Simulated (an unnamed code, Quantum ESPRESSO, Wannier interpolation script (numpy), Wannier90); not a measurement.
# 2H NiF2 monolayer: intrinsic Hall effects, part 2 of 2

Aim: the intrinsic anomalous Hall and Nernst conductivities of 2H NiF2 monolayer, and how far they are converged.

Quantum ESPRESSO and Wannier90; PBE, plane waves, spinors with spin–orbit coupling; Wannier interpolation.

So far. Step 4 (The state with spin–orbit coupling): The run ends ferromagnetic, in the typed pattern.

## Step 11: Sums over the zone

The Berry curvature peaks sharply where spin–orbit coupling splits states near the Fermi energy, so the sum is repeated on finer meshes, and a temperature smooths the occupation step.

A script takes Wannier90's subspace and gauge as they are, with no iterations of its own, and reads the exact spin matrices. Pairs of states closer than 0.02 eV are damped in the spin and orbital sums (the key broadening serves the optics alone). Meshes are rounded to multiples of the Wannier mesh, and the results are averaged over the point group, which imposes its zeros and equalities. The cell holds 15.3 Å along the normal, vacuum included. Logs give S/cm of that cell; tables and results give the sheet's conductance, and components with a current or field along the normal have no meaning. The axis is that of the majority spin, which the programs print as a positive magnetization.

berry.in reads:

```
seed = w
model = wannier90
reduce_mesh = true
fermi_energy = -3.11609
temperature = 100
threads = 4
electrons = 24
moments = 0.000 -0.000 1.619  -0.000 0.000 0.163  0.000 -0.000 0.163
meshes = 65 65 1  140 140 1  210 210 1
outer_window = -26.87 25.91
frozen_window = -26.87 -0.61
broadening = 0.05
plane = -0.5 -0.5 -0.0  1 0 0  0 1 0
plane_points = 61
node_window = 0.2
node_mesh = 14
```

Launch:

```sh
$ python berry.py berry.in
```

Run time: 10 s. Hardware: 4 threads of Arm Neoverse V1, shared host; peak memory 0.2 GiB; 31 s of CPU time.

Counting electrons on the dense mesh moves the Fermi energy by +24 meV from the typed one; the mesh and smearing of the self-consistent run and the miss of the model all enter. All sums of the script use the moved value.

The model follows the run's bands within 1.5 eV of the Fermi energy to 1.6 meV r.m.s. and 5.3 meV at worst, inside the 50 and 400 meV that were set as limits.

On the meshes from coarse to fine the Hall conductance at 100 K reads 0.056, 0.057 and 0.056 e²/h. The value is small.

On the meshes from coarse to fine the spin Hall component z:xy at 100 K reads 0.017, 0.018 and 0.017 (hbar/e) e²/h. The value is small.

T = 100 K, mesh [210, 210, 1]. The anomalous Hall conductivity, xy by shift of the Fermi energy, zero at the neutral filling:

| shift of the Fermi energy (eV) | anomalous Hall conductivity, xy (e²/h) |
| --- | --- |
| -1.50 | -0.373 |
| -1.40 | 0.01 |
| -1.35 | 0.005 |
| -1.25 | -0.263 |
| -1.20 | -0.306 |
| -1.10 | -0.234 |
| -1.00 | -0.133 |
| -0.95 | -0.104 |
| -0.85 | -0.062 |
| -0.75 | -0.033 |
| -0.70 | -0.022 |
| -0.60 | -0.019 |
| -0.55 | -0.034 |
| -0.45 | -0.168 |
| -0.35 | -0.889 |
| -0.30 | -0.184 |
| -0.20 | 0.051 |
| -0.10 | 0.055 |
| -0.05 | 0.048 |
| 0.00 | 0.056 |
| 0.05 | 0.758 |
| 0.10 | 0.918 |
| 0.20 | 0.383 |
| 0.30 | 0.145 |
| 0.35 | 0.091 |
| 0.45 | 0.026 |
| 0.55 | -0.006 |
| 0.60 | 0.007 |
| 0.70 | 0.006 |
| 0.75 | 0 |
| 0.85 | 0 |
| 0.95 | 0 |
| 1.00 | 0 |
| 1.10 | 0 |
| 1.20 | 0 |
| 1.25 | 0 |
| 1.35 | 0 |
| 1.40 | 0 |
| 1.50 | 0 |

T = 100 K, mesh [210, 210, 1]. The anomalous Nernst conductivity, xy by shift of the Fermi energy, zero at the neutral filling:

```
shift of the Fermi energy (eV)  anomalous Nernst conductivity, xy (nA/K)
                         -1.50                                    -0.563
                         -1.40                                    -0.121
                         -1.30                                     0.405
                         -1.20                                     0.043
                         -1.10                                    -0.144
                         -1.00                                    -0.064
                         -0.90                                    -0.038
                         -0.80                                    -0.028
                         -0.65                                    -0.006
                         -0.55                                     0.048
                         -0.45                                     0.302
                         -0.35                                    -0.588
                         -0.25                                    -0.173
                         -0.15                                         0
                         -0.05                                     0.032
                          0.00                                    -0.413
                          0.05                                     -1.03
                          0.15                                     0.729
                          0.25                                     0.233
                          0.35                                     0.083
                          0.45                                     0.046
                          0.55                                     0.005
                          0.65                                     0.006
                          0.80                                         0
                          0.90                                         0
                          1.00                                         0
                          1.10                                         0
                          1.20                                         0
                          1.30                                         0
                          1.40                                         0
                          1.50                                         0
```

Bands and moments of 0 K. Table of anomalous Nernst conductivity, xy by T:

```csv
T (K),"anomalous Nernst conductivity, xy (nA/K)"
50,-0.083
100,-0.413
150,-0.813
200,-1.12
300,-1.45
400,-1.55
500,-1.53
```

T = 100 K, mesh [210, 210, 1]. Spin Hall conductivity, z:xy against shift of the Fermi energy, zero at the neutral filling:

```
shift of the Fermi energy (eV)  spin Hall conductivity, z:xy ((hbar/e) e²/h)
                         -1.50                                         0.039
                         -1.40                                        -0.032
                         -1.35                                        -0.018
                         -1.25                                        -0.102
                         -1.20                                        -0.136
                         -1.10                                        -0.114
                         -1.00                                        -0.065
                         -0.95                                        -0.051
                         -0.85                                         -0.03
                         -0.75                                        -0.017
                         -0.70                                        -0.012
                         -0.60                                        -0.012
                         -0.55                                        -0.021
                         -0.45                                        -0.089
                         -0.35                                        -0.424
                         -0.30                                        -0.103
                         -0.20                                         0.012
                         -0.10                                         0.015
                         -0.05                                         0.012
                          0.00                                         0.017
                          0.05                                         0.357
                          0.10                                         0.438
                          0.20                                         0.186
                          0.30                                          0.07
                          0.35                                         0.044
                          0.45                                         0.012
                          0.55                                        -0.005
                          0.60                                             0
                          0.70                                             0
                          0.75                                        -0.001
                          0.85                                        -0.001
                          0.95                                        -0.001
                          1.00                                        -0.001
                          1.10                                        -0.001
                          1.20                                        -0.001
                          1.25                                        -0.001
                          1.35                                        -0.001
                          1.40                                        -0.001
                          1.50                                        -0.001
```

The orbital current is built from atom-centred L of all projected shells; its size, and at times its sign, hang on that choice and on the model.

T = 100 K, mesh [210, 210, 1]. Orbital Hall conductivity, z:xy against shift of the Fermi energy, zero at the neutral filling:

shift of the Fermi energy (eV), orbital Hall conductivity, z:xy ((hbar/e) e²/h) and a bar from the least value:
```
    -1.50       0.10 #####
    -1.40      -0.26 #
    -1.35      -0.31 
    -1.25      -0.15 ##
    -1.20      -0.11 ###
    -1.10      -0.01 ####
    -1.00       0.07 #####
    -0.95       0.08 #####
    -0.85       0.08 #####
    -0.75       0.06 #####
    -0.70       0.04 #####
    -0.60      -0.07 ###
    -0.55      -0.12 ###
    -0.45      -0.14 ##
    -0.35       0.45 ##########
    -0.30       0.03 ####
    -0.20      -0.04 ###
    -0.10      -0.06 ###
    -0.05      -0.06 ###
     0.00       0.18 ######
     0.05       1.11 ###################
     0.10       1.58 #########################
     0.20       1.78 ###########################
     0.30       1.99 ##############################
     0.35       1.78 ###########################
     0.45       1.34 ######################
     0.55       0.79 ##############
     0.60       0.29 ########
     0.70      -0.05 ###
     0.75      -0.07 ###
     0.85      -0.07 ###
     0.95      -0.07 ###
     1.00      -0.07 ###
     1.10      -0.07 ###
     1.20      -0.07 ###
     1.25      -0.07 ###
     1.35      -0.07 ###
     1.40      -0.07 ###
     1.50      -0.07 ###
```

Sign(Ω) log10(1 + |Ω|/Å²), Ω along z of the filled states over k along [1.0, 0.0, 0.0] and k along [0.0, 1.0, 0.0].

Ten even steps from '_' (-0.257) to '@' (0.302), each cell a mean:
```
==----::..............::::--==++++**######******######****++
++++==--::::..........::::--==++++**####**++++++++++**##****
****++==----::::::::::::::--==++++**####++++++++++++++++####
##****++====----::::::::----====++**######++++++****++++**##
####****++++==--------------====++****####**++++++**++++++##
%%####****++++====--------======++++**######**++++++++++++**
%%######******++================++******########**++++++++##
########**##@@@@##==============**@@@@%%****################
####********@@@@@@**..========--::%%@@@@##********##########
********++++++##%%**__..========....**%%##++++++************
++++++++++++====++==::============--::========++++++++++++++
--------==============================================------
::::::::------------========================------------::::
::::::::::::::::------==========::::========------::::::::::
................::::------====--..::::======------::::......
..__________......::::----======**%%%%##++====----::::......
________________....::::----====**@@@@@@##======--::::......
..________________....::::--====++**%%@@##++++====--::::....
....______________....::::--====++************++++==--::::..
::....____________....::::--====++******####******++==----::
::::....__________....::::--==++++****##########****++++==--
----::......______....::::--==++++**######%%%%######****++==
```
Columns: k along [1.0, 0.0, 0.0] from -0.5 to 0.5; rows upwards: k along [0.0, 1.0, 0.0] from -0.5 to 0.5.

## Step 12: Spin Hall conductivity by postw90

postw90 gives one component by its own formula, as a check of size and sign.

w.win reads:

```
(the same file with)
berry = true
berry_task = shc
shc_method = qiao
berry_kmesh = 60 60 1
shc_alpha = 1
shc_beta = 2
shc_gamma = 3
kubo_adpt_smr = false
kubo_smr_fixed_en_width = 0.05
fermi_energy_min = -4.1161
fermi_energy_max = -2.1161
fermi_energy_step = 0.1
```

Launch:

```sh
$ OMP_NUM_THREADS=1 mpirun -n 4 postw90.x w > shc.out
```

T = 0 K, mesh [60, 60, 1]. Spin Hall conductivity, z:xy against shift of the Fermi energy, zero at the Fermi energy typed for the model:

| shift of the Fermi energy (eV) | spin Hall conductivity, z:xy ((hbar/e) e²/h) |
| --- | --- |
| -1.000 | -0.072 |
| -0.900 | -0.044 |
| -0.800 | -0.026 |
| -0.700 | -0.013 |
| -0.600 | -0.009 |
| -0.500 | -0.026 |
| -0.400 | -0.124 |
| -0.300 | -0.166 |
| -0.200 | 0.004 |
| -0.100 | 0.017 |
| 0.000 | 0.009 |
| 0.100 | 0.379 |
| 0.200 | 0.217 |
| 0.300 | 0.087 |
| 0.400 | 0.032 |
| 0.500 | 0.007 |
| 0.600 | -0.004 |
| 0.700 | 0.003 |
| 0.800 | 0 |
| 0.900 | 0 |
| 1.000 | 0 |

The scan is centred on the Fermi energy typed for the model. At zero temperature and on this coarse mesh it is a rough check: at zero shift it gives 0.009 against 0.017 from the script's dense sum, whose Fermi energy is moved by +24 meV.

## Step 13: What came out

| Quantity | Value |
| --- | --- |
| state | ferromagnetic |
| anomalous Hall conductivity at 100 K, σ_xy | 0.056 e²/h |
| anomalous Nernst conductivity at 100 K, α_xy | -0.412 nA/K |
| spin Hall conductivity z:xy (spin:current,field) at 100 K | 0.017 (hbar/e) e²/h |
| Wannier functions | 28, miss along the path 1.6 meV r.m.s. near the Fermi energy |

What this shows: At 100 K the intrinsic Hall conductivity of the sheet is 0.056 e²/h. The spin Hall conductivity z:xy is 0.017 (hbar/e) e²/h. A shift of the Fermi energy by ±0.1 eV moves the largest component between 0.048 and 0.918 e²/h, so doping, disorder or another functional can change it much. The curvature on the map reaches about 2.2 Å². In the results only the spin Hall component with the spin along the moments is given; where spin–orbit splittings are small, it also hangs on the damping of close pairs (0.02 eV here). Only the intrinsic part is computed; wherever there are carriers, scattering adds side-jump and skew parts of either sign. The typed magnetic state was kept; it was not shown to be the lowest, and a real sample may order otherwise. Without a Hubbard U, semilocal functionals describe the d shells of such compounds poorly.

[Logs and program files are shortened in this print: banners, set-up blocks, solver, clock and traceback lines can be left out without a mark of their own.]

[Logs are printed without paths, hosts, clocks, repeated set-up lines and the standing remarks that a program may print on its own settings, such as how far it seeks lower states.]

[Hosts, paths, dates, database ids (printed as entryN), source tags and the programs' standing remarks are cut or masked in the printed files.]

[Where a cell is said to come from a database of computed structures, the database is the Materials Project.]

[Lattice constants of own cells that a recipe calls measured were typed without a cited source.]

[This study's Quantum ESPRESSO runs used version 7.5.]
